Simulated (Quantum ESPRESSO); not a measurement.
# O K-edge XANES of TiO2 (Anatase, I4_1/amd), part 2 of 4

What does one-electron theory with a core hole give for the O K edge of TiO2 (Anatase, I4_1/amd)?

Quantum ESPRESSO 7.5; X-ray absorption near-edge structure, plane-wave PAW PBE, one-electron final states by a Lanczos continued fraction.

So far. Step 2 (The field without a hole): The mesh shows a gap of 2.13 eV, so the hole is first treated in a charged cell, without the excited electron. Step 3 (Spectrum without a core hole, O atom 3): Main maxima below 24 eV (height): 1.6 eV (1.87), 4.8 eV (2.11), 9.9 eV (0.92), 16.0 eV (1.86), 21.5 eV (0.94) and 22.6 eV (0.91). A K edge sees empty p states; the first features are O p mixed into the empty d states of the Ti neighbours, and the broad ones above probably into the cations' higher empty bands.

**6. The atom with a core hole**

Level of this step: all-electron atom with a core hole and its PAW potential, PBE, scalar-relativistic (Quantum ESPRESSO).

The frozen core must hold the hole, so the absorber gets a data set of its own.

File O.pbe-n-kjpaw-1sch.ld1.in:

```
&input
   title='O', zed=8., rel=1, iswitch=3, dft='PBE',
   config='1s1 2s2 2p5'
/
&inputp
   file_pseudopw='O.pbe-n-kjpaw-1sch.UPF', author='',
   lpaw=.true.,
   pseudotype=3,
   lloc=-1,
   rcloc=1.1,
   which_augfun='PSQ',
   rmatch_augfun_nc=.true.,
   nlcc=.true.,
   new_core_ps=.true.,
   rcore=0.7,
   tm=.true.,
   zval=7,
   lgipaw_reconstruction=.true., use_paw_as_gipaw=.true.
/
4
2S  1  0  2.00  0.00  1.00  1.30  0.0
2S  1  0  0.00  1.00  1.00  1.30  0.0
2P  2  1  5.00  0.00  0.90  1.35  0.0
2P  2  1  0.00  0.05  0.90  1.35  0.0
```

Run with:

```console
> ld1.x < O.pbe-n-kjpaw-1sch.ld1.in > O.pbe-n-kjpaw-1sch.ld1.out
```

What it wrote:

```text
     [... banner and references ...]
PAW data will be used for GIPAW calculation
     --------------------------- All-electron run ----------------------------

     O
     scalar relativistic calculation

     atomic number is  8.00
     dft =PBE   lsd =0 sic =0 latt =0  beta=0.20 tr2=1.0E-14
     Exchange-correlation= PBE
                           (   1   4   3   4   0   0   0)
     mesh =1095 r(mesh) =  99.04343 a.u. xmin = -7.00 dx = 0.01250
     1 Ry =  13.60569312 eV, c = 137.03599908

     n l     nl                  e(Ry)          e(Ha)          e(eV)
     1 0     1S 1( 1.00)       -42.2555       -21.1277      -574.9151
     2 0     2S 1( 2.00)        -1.9484        -0.9742       -26.5092
     2 1     2P 1( 5.00)        -0.8534        -0.4267       -11.6109

     final scf error:  9.0E-15 reached in  28 iterations

     Etot =    -110.691273 Ry,     -55.345636 Ha,   -1506.031488 eV

     Ekin =     110.377054 Ry,      55.188527 Ha,    1501.756329 eV
     Encl =    -271.747232 Ry,    -135.873616 Ha,   -3697.309445 eV
     Eh   =      64.143532 Ry,      32.071766 Ha,     872.717207 eV
     Exc  =     -13.464627 Ry,      -6.732313 Ha,    -183.195579 eV

     normalization and overlap integrals

     s(1S/1S) =  1.000000  <r> =   0.1922  <r2> =    0.0497  r(max) =   0.1266
     s(1S/2S) = -0.000243
     s(2S/2S) =  1.000000  <r> =   1.0648  <r2> =    1.3830  r(max) =   0.8151
     s(2P/2P) =  1.000000  <r> =   1.0977  <r2> =    1.6069  r(max) =   0.7104

     ------------------------ End of All-electron run ------------------------

     --------------------- Generating PAW atomic setup --------------------

      Generating local potential from pseudized AE potential:
      Matching radius rcloc =   1.1000

[...]
(   1   4   3   4   0   0   0)
     mesh =1095 r(mesh) =  99.04343 a.u. xmin = -7.00 dx = 0.01250
     1 Ry =  13.60569312 eV, c = 137.03599908

     n l     nl                  e(Ry)          e(Ha)          e(eV)
[...]
final scf error:  9.0E-15 reached in  28 iterations

     Etot =    -110.691273 Ry,     -55.345636 Ha,   -1506.031488 eV

     Ekin =     110.377054 Ry,      55.188527 Ha,    1501.756329 eV
     Encl =    -271.747232 Ry,    -135.873616 Ha,   -3697.309445 eV
     Eh   =      64.143532 Ry,      32.071766 Ha,     872.717207 eV
     Exc  =     -13.464627 Ry,      -6.732313 Ha,    -183.195579 eV

     normalization and overlap integrals

     s(1S/1S) =  1.000000  <r> =   0.1922  <r2> =    0.0497  r(max) =   0.1266
     s(1S/2S) = -0.000243
     s(2S/2S) =  1.000000  <r> =   1.0648  <r2> =    1.3830  r(max) =   0.8151
     s(2P/2P) =  1.000000  <r> =   1.0977  <r2> =    1.6069  r(max) =   0.7104

     ------------------------ End of All-electron run ------------------------

     ---------------------- Testing the pseudopotential ----------------------

     O
     scalar relativistic calculation

     atomic number is  8.00   valence charge is  7.00
     dft = SLA  PW   PBX  PBC   lsd =0 sic =0 latt =0  beta=0.20 tr2=1.0E-14
     mesh =1095 r(mesh) =  99.04343 xmin = -7.00 dx = 0.01250

     n l     nl             e AE (Ry)        e PS (Ry)    De AE-PS (Ry)
     1 0     2S   1( 2.00)       -1.94839       -1.94839        0.00000
     2 1     2P   1( 5.00)       -0.85338       -0.85339        0.00001

     eps = 6.0E-18  iter =  4

     Etot =    -110.691273 Ry,     -55.345636 Ha,   -1506.031488 eV
     Etotps =   -51.563652 Ry,     -25.781826 Ha,    -701.559225 eV

     Ekin =      48.398334 Ry,      24.199167 Ha,     658.492884 eV
     Encl =    -128.343327 Ry,     -64.171663 Ha,   -1746.199920 eV
     Ehrt =      41.845963 Ry,      20.922981 Ha,     569.343330 eV
     Ecxc =     -13.464622 Ry,      -6.732311 Ha,    -183.195520 eV
     (Ecc =      -0.076871 Ry,      -0.038436 Ha,      -1.045890 eV)

     ---------------------- End of pseudopotential test ----------------------
```

Wall time 0.75 s (1 MPI rank of Arm Neoverse N1, shared host); peak memory 0.12 GiB.

Removing the core electron and adding it to the valence shell costs the free atom 534.9 eV.

**7. Supercell with FCH, O atom 3**

The holes are 5.4 Å apart. The excited electron is left out and a uniform background balances the charge.

File scf.in:

```
&control
   calculation='scf', prefix='x', pseudo_dir='../pp', outdir='tmp', tprnfor=.true.
/
&system
   ibrav=0, nat=12, ntyp=3, nbnd=52
   ecutwfc=52, ecutrho=560
   occupations='fixed'
   tot_charge=1
/
&electrons
   conv_thr=1.2e-07, electron_maxstep=120
   mixing_beta=0.5
/
ATOMIC_SPECIES
Ti 1.0 Ti.pbe-spn-kjpaw.UPF
O0 1.0 O.pbe-n-kjpaw-1sch.UPF
O 1.0 O.pbe-n-kjpaw.UPF
CELL_PARAMETERS angstrom
  3.78420000 -3.78420000 0.00000000
  3.78420000 3.78420000 0.00000000
  -1.89210000 1.89210000 4.75730000
ATOMIC_POSITIONS crystal
Ti   0.00000000 0.25000000 0.50000000
Ti   0.50000000 0.75000000 0.50000000
Ti   0.00000000 0.00000000 0.00000000
Ti   0.50000000 0.50000000 0.00000000
O0   0.79190000 0.00000000 0.58380000
O    0.29190000 0.50000000 0.58380000
O    0.79190000 0.25000000 0.08380000
O    0.29190000 0.75000000 0.08380000
O    0.20810000 0.25000000 0.91620000
O    0.70810000 0.75000000 0.91620000
O    0.20810000 0.00000000 0.41620000
O    0.70810000 0.50000000 0.41620000
K_POINTS automatic
4 4 4 0 0 0
```

Run with:

```console
> OMP_NUM_THREADS=1 mpirun --oversubscribe --bind-to none -np 8 pw.x -nk 8 -in scf.in > scf.out
```

What it wrote:

```text
     [... banner and references ...]
[banner, memory and clock lines left out]
using ibrav=0 with symmetry is DISCOURAGED, use correct ibrav instead

     G-vector sticks info

     bravais-lattice index     =            0
     lattice parameter (alat)  =      10.1132  a.u.
     unit-cell volume          =     919.4652 (a.u.)^3
     number of atoms/cell      =           12
     number of atomic types    =            3
     number of electrons       =        96.00
     number of Kohn-Sham states=           52
     kinetic-energy cutoff     =      52.0000  Ry
     charge density cutoff     =     560.0000  Ry
     scf convergence threshold =      1.2E-07
     mixing beta               =       0.5000
     number of iterations used =            8  plain     mixing
     Exchange-correlation= SLA  PW   PBX  PBC
                           (   1   4   3   4   0   0   0)

     celldm(1)=  10.113185  celldm(2)=   0.000000  celldm(3)=   0.000000
     celldm(4)=   0.000000  celldm(5)=   0.000000  celldm(6)=   0.000000

     crystal axes: (cart. coord. in units of alat)
               a(1) = (   0.707107  -0.707107   0.000000 )
               a(2) = (   0.707107   0.707107   0.000000 )
               a(3) = (  -0.353553   0.353553   0.888938 )

     reciprocal axes: (cart. coord. in units 2 pi/alat)
               b(1) = (  0.707107 -0.707107  0.562469 )
               b(2) = (  0.707107  0.707107 -0.000000 )
               b(3) = ( -0.000000  0.000000  1.124938 )

     PseudoPot. #1 for Ti:     Pseudo is Projector augmented-wave + core cor, Zval = 12.0

     ../pp/O.pbe-n-kjpaw-1sch.UPF
     Pseudo is Projector augmented-wave + core cor, Zval =  7.0
     Shape of augmentation charge: PSQ
[...]
estimated scf accuracy    <       0.00000693 Ry

     iteration # 33     ecut=    52.00 Ry     beta= 0.50
     Davidson diagonalization with overlap
     ethr =  3.03E-09,  avg # of iterations =  7.1

     End of self-consistent calculation

          k = 0.0000 0.0000 0.0000 (  5841 PWs)   bands (ev):

   -49.2808 -49.2662 -49.2156 -48.8613 -25.8388 -25.6553 -25.6394 -25.5815
   -25.5634 -25.4583 -25.4261 -25.4122 -25.3555 -25.1290 -25.0955 -25.0874
   -13.7781 -10.0286  -9.2139  -9.0078  -8.8663  -8.8263  -8.6350  -8.5100
    -0.0794   0.5484   1.1769   3.1044   3.1229   3.2100   3.4282   3.6085
     3.6572   3.7244   4.0529   4.3239   4.8128   5.0238   5.2535   5.3704
     5.3803   6.0223   6.1225   6.3946   6.6729   6.9517   7.2174   7.3362
     9.3495  10.1172  10.4723  10.5535

     [... bands of 23 further k-points ...]

     highest occupied, lowest unoccupied level (ev):     7.3490    9.3495

!    total energy              =   -1080.53084478 Ry
     total all-electron energy =     -7997.278337 Ry
     estimated scf accuracy    <       0.00000005 Ry

     The total energy is the sum of the following terms:
     one-electron contribution =    -324.44397029 Ry
     hartree contribution      =     208.60775220 Ry
     xc contribution           =    -134.96653291 Ry
     ewald contribution        =    -496.85221574 Ry
     one-center paw contrib.   =    -332.87587804 Ry

     convergence has been achieved in  33 iterations

     Forces acting on atoms (cartesian axes, Ry/au):

     atom    1 type  1   force =     0.13606269    0.00737995   -0.02059402
     atom    2 type  1   force =    -0.13606269   -0.00737995   -0.02059402
     atom    3 type  1   force =     0.00000000    0.00000000    0.12448222
[...]
atom   11 type  3   force =     0.00000000    0.00000000   -0.00371144
     atom   12 type  3   force =     0.00000000    0.00000000    0.01984131

     Total force =     0.243451     Total SCF correction =     0.000456

     XML data file, charge density, pseudopotentials, collected wavefunctions
```

It took 3.2 min on 8 MPI ranks; peak memory 0.25 GiB; 25 min of CPU time.

Energy with the hole: -108808.515 eV, cores included.

(Part 2 of 4 ends here.)

[Banner, clock and machine lines of the logs are left out without a mark of their own.]

[Logs are printed without paths, hosts, clocks, repeated set-up lines and the standing remarks that a program may print on its own settings, such as how far it seeks lower states.]

[Hosts, paths, dates, database ids (printed as entryN), source tags and the programs' standing remarks are cut or masked in the printed files.]

[Lists of maxima count a maximum above −3 eV only where it reaches 4 % of the highest in the window and stands out from its surroundings by 2 % of it (1.5 % where it reaches 55 %); shoulders and weaker maxima are passed over, and of the rest the first, up to two pre-edge ones and the few strongest are named.]
